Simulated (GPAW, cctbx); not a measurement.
# How far are the atoms of CdHg3Te4 from free atoms?

Question: by how much does bonding change the structure factors of CdHg3Te4?

The cell is our own: ordered zincblende alloy in the eight-atom cube, 3 of 4 Cd sites given to Hg. All numbers below are calculated.

## 1. Relax the structure

The density hangs on the geometry, so cell and atoms are relaxed first, with the symmetry held. The cutoff is set higher than for the density because stress converges slowly with plane waves.

Settings: GPAW 26.7.0, PBE, 650 eV, 3×3×3 k-points, Fermi–Dirac width 0.02 eV, BFGS to 0.02 eV/Å.

```text
cell
1.0
     6.652500000    0.000000000    0.000000000
     0.000000000    6.652500000    0.000000000
     0.000000000    0.000000000    6.652500000
Hg Te Cd
3 4 1
Direct
0.000000000 0.000000000 0.500000000
0.000000000 0.500000000 0.000000000
0.500000000 0.000000000 0.000000000
0.250000000 0.250000000 0.750000000
0.250000000 0.750000000 0.250000000
0.750000000 0.250000000 0.250000000
0.750000000 0.750000000 0.750000000
0.500000000 0.500000000 0.500000000
```

```console
$ OMP_NUM_THREADS=1 mpirun -n 4 gpaw python run.py > gpaw.log
```

```text
BFGS:    0      -18.583350        0.079628
BFGS:    1      -18.583763        0.073345
BFGS:    2      -18.585859        0.019058
cell  6.6457 6.6457 6.6457  90.00 90.00 90.00
volume 293.515 A^3, largest force 0.011 eV/A, largest stress 0.07 GPa
```

After 2 steps the volume has changed by -0.3 % and the energy by -0.003 eV; the largest stress left is 0.07 GPa. It took 51 s on 4 cores of Arm Neoverse V2 (shared host), peak memory 1.4 GiB.

Relaxed structure: P-43m (no. 215), a = 6.6457 Å, b = 6.6457 Å, c = 6.6457 Å, α = 90.00°, β = 90.00°, γ = 90.00°.

| atom | mult. | x | y | z |
| --- | --- | --- | --- | --- |
| Hg1 | 3 | 0 | 0 | 1/2 |
| Te1 | 4 | 0.2514 | 0.2514 | 0.7487 |
| Cd1 | 1 | 1/2 | 1/2 | 1/2 |

## 2. The all-electron density

X-rays see the whole electron density, so the PAW density is rebuilt with its core regions. Subtracting spherical free atoms from the same code cancels the cores and leaves the deformation density Δρ, the part due to bonding.

Settings: PBE, 600 eV, 4×4×4 k-points, Fermi–Dirac width 0.02 eV; primitive cell of 8 atoms.

```console
$ OMP_NUM_THREADS=1 mpirun -n 4 gpaw python run.py > gpaw.log
```

```text
|iter:   1|       0s |  -19.109144 | -0.01 |       |
|iter:   2|       3s |  -18.979212 | -1.61 | -1.39 |
|iter:   3|       6s |  -18.553932 | -1.40 | -1.43 |
...
|iter:  10|      28s |  -18.614494c| -6.09 | -4.74c|
|iter:  11|      31s |  -18.614495c| -6.97 | -5.19c|
|iter:  12|      35s |  -18.614495c| -7.49c| -5.79c|
```

```text
grid (80, 80, 80)  electrons 496.000  moved by bonding 1.462 e
deformation density beyond 0.5 A of the nuclei: max 0.106, min -0.064 e/A^3
atom        x       y       z   Voronoi charge  moment
Hg1    0.0000  0.0000  0.5000      0.174       0.00
Hg2    0.0000  0.5000  0.0000      0.174       0.00
Hg3    0.5000  0.0000  0.0000      0.174       0.00
Te4    0.2514  0.2514  0.7486     -0.184       0.00
Te5    0.2514  0.7486  0.2514     -0.184       0.00
Te6    0.7486  0.2514  0.2514     -0.184       0.00
Te7    0.7486  0.7486  0.7486     -0.184       0.00
Cd8    0.5000  0.5000  0.5000      0.213       0.00
mean inner potential of superposed free atoms 13.913 V
total magnetic moment 0.000 muB
```

Deformation density in a plane through the shortest contact of the Te atom at the origin, in 0.01 e/Å³ (clipped at ±99); x from -1.6 to 4.5 Å, y from 2.4 down to -2.4 Å:

```text
 -1   .   .   0  -4  -1   0   0   0   0   0   0   0   0   0   0
 -5  -2  -2  -5  -1   0   0   0   0   0   0   0   0   0   0   0
 -2  -3  -1   2   3   2   1   0   0  -1  -1  -1  -1   0   0   0
  0   2   5   6   4   1   1   1   0  -1  -2  -2  -2  -1   0   0
  0   2   3   3   0  -1   1   3   1  -2  -5  -4  -6  -3  -1   0
  0   0   0  -2   .  -2   2   6   3  -5   1   .   1  -5  -2  -1
 -1  -1  -1   .   .   .   3   7   3  -6   .   .   .  -4  -2  -1
  0   0  -1  -2   .  -2   2   6   3  -6   1   .   3  -5  -2  -1
  0   0   0  -1  -1  -1   1   2   1  -2  -6  -6  -6  -1   0   0
  0   0   1   0  -1  -1   0   0   0  -1  -1   1   4   5   3   1
  0   0   0   0   0  -1   0   0   0   0   1   4   7   6   3   1
  0   0   0   0   0   0   0   0   0   0   1   2   3   0  -1   0
  0   0   0   0   0   0   0   0   0   0  -1  -1  -1   .   .  -1
```

Atoms in or within 0.15 Å of the plane: Te (0.0, 0.0), Cd (2.9, 0.0) Å. Dots mark points within about 0.45 Å of a nucleus; large values next to them are atomic features.

Te gains most (-0.18 e) and Cd loses most (+0.21 e), as electronegativity suggests. Such charges fall far short of formal ones, since overlapping free atoms already put density on their neighbours. Along the shortest contact from the Te atom at the map's origin, Te–Cd at 2.86 Å, Δρ is +0.06 e/Å³ at the midpoint; the highest value on the line, +0.10, lies at the edge of the range, 0.5 Å from Cd, and is an atomic rather than a bond feature: a modest build-up. At the midpoints of other shortest contacts it is +0.05 (Hg–Te, 2.88 Å) e/Å³. Point values carry grid noise of about 0.01 e/Å³. The run needed 12 iterations, 46 s.

## 3. From the density to structure factors

The Fourier components of Δρ, added to those of the free atoms, give the static X-ray structure factors; the Mott–Bethe relation turns them into the Fourier components V of the potential that fast electrons feel.

```text
static structure factors of the conventional cell: F in electrons, V (Mott-Bethe) in volts
   h  k  l      d  |F| table  |F| free   |F| DFT   change   |V| free  |V| DFT  change %
   0  1  0  6.6457    29.911    29.857    29.850   -0.007     0.262    0.266      1.8
   0  1  1  4.6992    31.140    31.074    31.060   -0.014     0.314    0.319      1.6
   1  1  1  3.8369   322.539   322.564   322.523   -0.041     7.609    7.601     -0.1
   0  2  0  3.3228    79.125    78.966    78.401   -0.565     0.183    0.281     53.1
   0  2  1  2.9720    31.337    31.345    31.344   -0.001     0.334    0.334      0.0
   1  2  1  2.7131    29.637    29.660    29.663    0.003     0.296    0.295     -0.3
   0  2  2  2.3496   402.495   402.495   402.161   -0.334     8.056    8.085      0.4
   1  2  2  2.2152    27.178    27.207    27.204   -0.002     0.232    0.232      0.1
   0  3  0  2.2152    32.617    32.649    32.646   -0.003     0.356    0.356      0.1
   0  3  1  2.1016    28.302    28.324    28.348    0.023     0.257    0.255     -0.6
   1  3  1  2.0038   275.762   275.641   275.323   -0.318     5.020    5.040      0.4
   2  2  2  1.9184    72.508    72.222    72.431    0.209     0.452    0.442     -2.3
   0  3  2  1.8432    23.731    23.722    23.727    0.005     0.158    0.158     -0.2
   1  3  2  1.7761    27.420    27.403    27.392   -0.011     0.235    0.236      0.3
```

The largest X-ray change is -0.56 e on 020, 0.7 % of |F|. For electrons V goes as (Z − F)/g², so a change of F counts against Z − F, which is small at low angle and wherever the atoms' terms cancel: |V| of 020 moves by +53.1 % (0.18 to 0.28 V) against -0.7 % in |F|. The last three rows still change by up to 0.21 e; the table stops while the angles are still low. The tabulated Hartree–Fock atoms differ from the free DFT atoms by up to 0.29 e, so the choice of reference atom matters too.

## 4. Answer

Bonding moves 1.46 e in the primitive cell of CdHg3Te4 and changes the structure factors of the conventional cell in the table above by at most 0.56 e (020, 0.7 %). The shortest bond, Te–Cd, has Δρ = +0.06 e/Å³ at its midpoint. Limits: static density, frozen cores, no spin–orbit coupling.

[Outputs are excerpts: Python notices, other lines and further rows are left out; steps that failed or that the build refused (PBEsol, TPSS) are not shown.]

[Logs are printed without paths, hosts, clocks, repeated set-up lines and the standing remarks that a program may print on its own settings, such as how far it seeks lower states.]
